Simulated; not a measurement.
# A CdS well between MgSe barriers: predicting the first resolved resonance of electrons

How it was computed: unnamed code, plane waves with PAW datasets, LDA. Leads and well are CdS (zinc blende 001), and the two barriers 4 planes of MgSe (zinc blende 001) each, on a net of side 4.243 Å with joins as laid. T(E) is solved on steps of 12.5 meV at the wavevector of the lead's conduction edge. E₁ is the first peak that stands 70 % over the least T within 0.2 eV on each side, counted from the lead's edge (half a step before its first open grid energy); L is the number of planes times their mean spacing in the bulk crystal.

What is known so far:

```tsv
planes in the well	L (Å)	E₁ (eV)	height of the peak
8	10.7	0.544	1.00
18	24.2	0.231	0.98
```

Q: A further well has 12 planes, L = 16.1 Å. Take E₁ = A / (L + δ)², the law of a box with a free offset δ in its width, fit A and δ, and predict E₁.

Working: Take u = 1/√E₁: 1.356 and 2.081 eV^−½. The line through the two points has the slope (2.081 − 1.356) / (24.2 − 10.7) = 0.0537 and reaches u = 0 at L = −14.6 Å, so δ = 14.6 Å. At L = 16.1 Å, u = 0.0537 × (16.1 + 14.6) = 1.646, and E₁ = 1/u² = 0.369 eV.

Check: The run gave E₁ = 0.369 eV, so the prediction misses by 0 meV, about a grid step or less. With A = π²ħ²/2m = 37.6 eV Å² / m, the slope means m = 37.6 × 0.0537² = 0.11 mₑ along the normal. δ stands for the tails in finite walls, phase shifts and any departure from a parabola together.

**Limits.** Semilocal functionals make gaps too small, often by an eV or more, which enters masses and offsets. Heights are maxima on the energy grid, and narrower levels, such as those of heavy bands, can be missed. No spin-orbit coupling. Series are chosen for lead steps under 40 meV (30 for wells), a barrier that blocks and a steady trend in the rows shown; the data set holds 516 series of this kind, and not all pass.

Wall times in the study that this comes from, which may hold more runs than are used here (LDA, cutoff 420 eV), all on 4 threads of Arm Neoverse V2, shared host:

| run | formula | atoms | k-mesh | wall time |
| --- | --- | --- | --- | --- |
| cell relaxation | MgSe | 4 | 6×6×4 | 5.5 s |
| SCF and bands | MgSe | 4 | 6×6×4 | 6.8 s |
| cell relaxation | CdS | 4 | 6×6×4 | 6.3 s |
| SCF and bands | CdS | 4 | 6×6×4 | 6.1 s |
| SCF and transmission | Mg2Cd5Se2S5 | 28 | 6×6×1 | 84 s |
| SCF, transmission and DOS | Mg2Cd5Se2S5 | 28 | 6×6×1 | 94 s |
| SCF and transmission | MgCd3SeS3 | 32 | 6×6×1 | 2 min |
| SCF and transmission | Mg4Cd15Se4S15 | 38 | 6×6×1 | 3.9 min |

[Logs are printed without paths, hosts, clocks, repeated set-up lines and the standing remarks that a program may print on its own settings, such as how far it seeks lower states.]
